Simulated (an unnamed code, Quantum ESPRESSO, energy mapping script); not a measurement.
# CrCuO2 in the delafossite structure: J from the energies of magnetic orders

How strongly do the moments of CrCuO2 in the delafossite structure couple under PBE+U (-1.75 eV), QE, GBRV? The plan is to run several orders and fit a Heisenberg model.

Calculated with Quantum ESPRESSO 7.5; PBE with U = -1.75 eV on Cr d; plane waves, collinear spin, no spin–orbit coupling.

### 1. Starting point

Symmetry: R-3m, No. 166, trigonal system. The conventional cell has a = 2.968 Å, b = 2.968 Å, c = 16.877 Å, α = 90.00°, β = 90.00°, γ = 120.00°. Nearest to Cu lie 2 O at 1.82 Å. Nearest to Cr lie 6 O at 1.98 Å. Nearest to O lie 1 Cu at 1.82 Å and 3 Cr at 1.98 Å. delafossite prototype, lattice guessed from radii. Farther neighbours and most contacts between anions are not listed.

This cell was built for the study (delafossite prototype, lattice guessed from radii), not taken from an experiment; the compound need not form in this structure.

The cell was relaxed beforehand in the unnamed code under PBEsol with U = 3.68 eV on Cr d, ortho-atomic projectors, D3(BJ) dispersion, from parallel moments.

A negative U is typed here on purpose; it favours fractional filling, the reverse of what U is for. These runs use Quantum ESPRESSO.

### 2. Parallel start in cell A (8 atoms)

Each cell gets its own parallel run on the same mesh, so that most of the mesh error cancels in the differences.

The potential files are GBRV's for PBE; pw.x takes the functional from them. The tables below number the atoms in the order of the source structure, while pw.in lists the atoms with a U first.

pw.in reads:

```
&control
  calculation = 'scf'
  prefix = 'pw'
  outdir = './tmp/'
  pseudo_dir = './pseudo/'
  verbosity = 'low'
/
&system
  ibrav = 0
  nat = 8
  ntyp = 3
  ecutwfc = 45
  ecutrho = 360
  nbnd = 67
  occupations = 'smearing'
  smearing = 'fd'
  degauss = 0.00367493
  nspin = 2
  starting_magnetization(1) = 0.2143
/
&electrons
  conv_thr = 2.0e-08
  electron_maxstep = 50
  mixing_beta = 0.3
  mixing_mode = 'plain'
/
ATOMIC_SPECIES
  Cr 51.9961 Cr.upf
  Cu 63.5460 Cu.upf
  O 15.9990 O.upf
CELL_PARAMETERS angstrom
  -1.48403568 2.57042520 0.00000000
  -4.45210704 -2.57042520 0.00000000
  1.48403568 0.85680840 5.62551626
ATOMIC_POSITIONS crystal
  Cr 0.50000000 0.00000000 0.50000000
  Cr 0.00000000 0.50000000 0.50000000
  Cu 0.50000000 0.50000000 0.00000000
  Cu 0.00000000 0.00000000 0.00000000
  O 0.50000000 0.60767756 0.32303268
  O 0.00000000 0.10767756 0.32303268
  O 0.50000000 0.39232244 0.67696732
  O 0.00000000 0.89232244 0.67696732
K_POINTS automatic
  7 4 4 0 0 0
HUBBARD {ortho-atomic}
U Cr-3d -1.75
```

Command:

```sh
$ OMP_NUM_THREADS=1 mpirun -n 8 pw.x -nk 8 -in pw.in > pw.out
```

The log of the run:

```text
Program PWSCF v.7.5 starts

     Parallel version (MPI & OpenMP), running on       8 processor cores
     Number of MPI processes:                 8
     Threads/MPI process:                     1

     MPI processes distributed on     1 nodes
     221829 MiB available memory on the printing compute node when the environment starts

 %%%%%%%%%%%%%%%%%%%%%%%%%%%%%%%%%%%%%%%%%%%%%%%%%%%%%%%%%%%%%%%%%%%%%%%%%%%%%%
     Error in routine card_hubbard (2):
     Unknown case for lda_plus_u_kind...
 %%%%%%%%%%%%%%%%%%%%%%%%%%%%%%%%%%%%%%%%%%%%%%%%%%%%%%%%%%%%%%%%%%%%%%%%%%%%%%

     stopping ...
--------------------------------------------------------------------------
MPI_ABORT was invoked on rank 5 in communicator MPI_COMM_WORLD
  Errorcode: 1

NOTE: invoking MPI_ABORT causes Open MPI to kill all MPI processes.
You may or may not see output from other processes, depending on
exactly when Open MPI kills them.
--------------------------------------------------------------------------
--------------------------------------------------------------------------

"abort". This may have caused other processes in the application to be
terminated by signals sent by prterun (as reported here).
--------------------------------------------------------------------------
```

Run time: 0.51 s. Hardware: 8 MPI ranks of Arm Neoverse V2, shared host; peak memory 0.21 GiB.

The program refused the input before any cycle.

The program's message: “Error in routine card_hubbard (2): Unknown case for lda_plus_u_kind...”

The fault put into the input: a negative U.

### 3. Parallel start in cell B (12 atoms)

The parallel order again, as the reference for this cell.

pw.in reads:

```
&control
  calculation = 'scf'
  prefix = 'pw'
  outdir = './tmp/'
  pseudo_dir = './pseudo/'
  verbosity = 'low'
/
&system
  ibrav = 0
  nat = 12
  ntyp = 3
  ecutwfc = 45
  ecutrho = 360
  nbnd = 99
  occupations = 'smearing'
  smearing = 'fd'
  degauss = 0.00367493
  nspin = 2
  starting_magnetization(1) = 0.2143
/
&electrons
  conv_thr = 3.0e-08
  electron_maxstep = 50
  mixing_beta = 0.3
  mixing_mode = 'plain'
/
ATOMIC_SPECIES
  Cr 51.9961 Cr.upf
  Cu 63.5460 Cu.upf
  O 15.9990 O.upf
CELL_PARAMETERS angstrom
  -2.96807136 0.00000000 0.00000000
  0.00000000 -3.42723360 -5.62551626
  1.48403568 -4.28404199 5.62551626
ATOMIC_POSITIONS crystal
  Cr 0.66666667 0.83333333 0.33333333
  Cr 0.00000000 0.50000000 0.00000000
  Cr 0.33333333 0.16666667 0.66666667
  Cu 0.33333333 0.66666667 0.66666667
  Cu 0.66666667 0.33333333 0.33333333
  Cu 0.00000000 0.00000000 0.00000000
  O 0.40511837 0.48720407 0.81023675
  O 0.73845171 0.15387073 0.47690341
  O 0.07178504 0.82053740 0.14357008
  O 0.92821496 0.17946260 0.85642992
  O 0.26154829 0.84612927 0.52309659
  O 0.59488163 0.51279593 0.18976325
K_POINTS automatic
  7 4 7 0 0 0
HUBBARD {ortho-atomic}
U Cr-3d -1.75
```

The log of the run:

```text
[banner, memory and clock lines left out]
Program PWSCF v.7.5 starts

 %%%%%%%%%%%%%%%%%%%%%%%%%%%%%%%%%%%%%%%%%%%%%%%%%%%%%%%%%%%%%%%%%%%%%%%%%%%%%%
     Error in routine card_hubbard (2):
     Unknown case for lda_plus_u_kind...
 %%%%%%%%%%%%%%%%%%%%%%%%%%%%%%%%%%%%%%%%%%%%%%%%%%%%%%%%%%%%%%%%%%%%%%%%%%%%%%

     stopping ...
MPI_ABORT was invoked on rank 5 in communicator MPI_COMM_WORLD
  Errorcode: 1

NOTE: invoking MPI_ABORT causes Open MPI to kill all MPI processes.
You may or may not see output from other processes, depending on
exactly when Open MPI kills them.

"abort". This may have caused other processes in the application to be
terminated by signals sent by prterun (as reported here).
```

Wall time 0.51 s (8 MPI ranks); peak memory 0.21 GiB.

The program refused the input before any cycle.

The program's message: “Error in routine card_hubbard (2): Unknown case for lda_plus_u_kind...”

The fault put into the input: a negative U.

### 4. Parallel start in cell C (8 atoms)

The parallel order again, as the reference for this cell.

pw.in reads:

```
&control
  calculation = 'scf'
  prefix = 'pw'
  outdir = './tmp/'
  pseudo_dir = './pseudo/'
  verbosity = 'low'
/
&system
  ibrav = 0
  nat = 8
  ntyp = 3
  ecutwfc = 45
  ecutrho = 360
  nbnd = 67
  occupations = 'smearing'
  smearing = 'fd'
  degauss = 0.00367493
  nspin = 2
  starting_magnetization(1) = 0.2143
/
&electrons
  conv_thr = 2.0e-08
  electron_maxstep = 50
  mixing_beta = 0.3
  mixing_mode = 'plain'
/
ATOMIC_SPECIES
  Cr 51.9961 Cr.upf
  Cu 63.5460 Cu.upf
  O 15.9990 O.upf
CELL_PARAMETERS angstrom
  1.48403568 -2.57042520 0.00000000
  2.96807136 0.00000000 0.00000000
  1.48403568 -0.85680840 11.25103253
ATOMIC_POSITIONS crystal
  Cr 0.75000000 0.75000000 0.75000000
  Cr 0.25000000 0.25000000 0.25000000
  Cu 0.00000000 0.00000000 0.00000000
  Cu 0.50000000 0.50000000 0.50000000
  O 0.94616122 0.94616122 0.16151634
  O 0.44616122 0.44616122 0.66151634
  O 0.55383878 0.55383878 0.33848366
  O 0.05383878 0.05383878 0.83848366
K_POINTS automatic
  8 8 8 0 0 0
HUBBARD {ortho-atomic}
U Cr-3d -1.75
```

The log of the run:

```text
[banner, memory and clock lines left out]
Program PWSCF v.7.5 starts

 %%%%%%%%%%%%%%%%%%%%%%%%%%%%%%%%%%%%%%%%%%%%%%%%%%%%%%%%%%%%%%%%%%%%%%%%%%%%%%
     Error in routine card_hubbard (2):
     Unknown case for lda_plus_u_kind...
 %%%%%%%%%%%%%%%%%%%%%%%%%%%%%%%%%%%%%%%%%%%%%%%%%%%%%%%%%%%%%%%%%%%%%%%%%%%%%%

     stopping ...
MPI_ABORT was invoked on rank 7 in communicator MPI_COMM_WORLD
  Errorcode: 1

NOTE: invoking MPI_ABORT causes Open MPI to kill all MPI processes.
You may or may not see output from other processes, depending on
exactly when Open MPI kills them.

"abort". This may have caused other processes in the application to be
terminated by signals sent by prterun (as reported here).
```

It took 0.51 s on 8 MPI ranks; peak memory 0.21 GiB.

The program refused the input before any cycle.

The program's message: “Error in routine card_hubbard (2): Unknown case for lda_plus_u_kind...”

The fault put into the input: a negative U.

### 5. Run 4 (parallel; cell D, 8 atoms)

A new cell needs its own zero of energy.

pw.in reads:

```
&control
  calculation = 'scf'
  prefix = 'pw'
  outdir = './tmp/'
  pseudo_dir = './pseudo/'
  verbosity = 'low'
/
&system
  ibrav = 0
  nat = 8
  ntyp = 3
  ecutwfc = 45
  ecutrho = 360
  nbnd = 67
  occupations = 'smearing'
  smearing = 'fd'
  degauss = 0.00367493
  nspin = 2
  starting_magnetization(1) = 0.2143
/
&electrons
  conv_thr = 2.0e-08
  electron_maxstep = 50
  mixing_beta = 0.3
  mixing_mode = 'plain'
/
ATOMIC_SPECIES
  Cr 51.9961 Cr.upf
  Cu 63.5460 Cu.upf
  O 15.9990 O.upf
CELL_PARAMETERS angstrom
  -2.96807136 0.00000000 0.00000000
  0.00000000 5.14085039 0.00000000
  1.48403568 -0.85680840 -5.62551626
ATOMIC_POSITIONS crystal
  Cr 0.25000000 0.75000000 0.50000000
  Cr 0.75000000 0.25000000 0.50000000
  Cu 0.00000000 0.00000000 0.00000000
  Cu 0.50000000 0.50000000 0.00000000
  O 0.83848366 0.94616122 0.67696732
  O 0.33848366 0.44616122 0.67696732
  O 0.66151634 0.55383878 0.32303268
  O 0.16151634 0.05383878 0.32303268
K_POINTS automatic
  7 4 7 0 0 0
HUBBARD {ortho-atomic}
U Cr-3d -1.75
```

The log of the run:

```text
[banner, memory and clock lines left out]
Program PWSCF v.7.5 starts

 %%%%%%%%%%%%%%%%%%%%%%%%%%%%%%%%%%%%%%%%%%%%%%%%%%%%%%%%%%%%%%%%%%%%%%%%%%%%%%
     Error in routine card_hubbard (2):
     Unknown case for lda_plus_u_kind...
 %%%%%%%%%%%%%%%%%%%%%%%%%%%%%%%%%%%%%%%%%%%%%%%%%%%%%%%%%%%%%%%%%%%%%%%%%%%%%%

     stopping ...
MPI_ABORT was invoked on rank 5 in communicator MPI_COMM_WORLD
  Errorcode: 1

NOTE: invoking MPI_ABORT causes Open MPI to kill all MPI processes.
You may or may not see output from other processes, depending on
exactly when Open MPI kills them.

"abort". This may have caused other processes in the application to be
terminated by signals sent by prterun (as reported here).
```

It took 0.51 s on 8 MPI ranks; peak memory 0.21 GiB.

The input was rejected at the start.

The program's message: “Error in routine card_hubbard (2): Unknown case for lda_plus_u_kind...”

The fault put into the input: a negative U.

### 6. Mapping onto a Heisenberg model

Each energy difference is a sum of couplings weighted by the pairs that the order reverses. A few near shells are fitted to the differences by least squares. Energies are those extrapolated to zero occupation width, not the free energies F.

No pair of orders in one cell converged with its signs kept, so no coupling can be fitted.

### 7. Summary of results

```
couplings : not obtained
```

What this shows: The program refused these inputs, so nothing was computed. The fault in the inputs: a negative U.

[Logs and program files are shortened in this print: banners, set-up blocks, solver, clock and traceback lines can be left out without a mark of their own.]

[Logs are printed without paths, hosts, clocks, repeated set-up lines and the standing remarks that a program may print on its own settings, such as how far it seeks lower states.]

[Hosts, paths, dates, database ids (printed as entryN), source tags and the programs' standing remarks are cut or masked in the printed files.]

[Where a cell is said to come from a database of computed structures, the database is the Materials Project.]
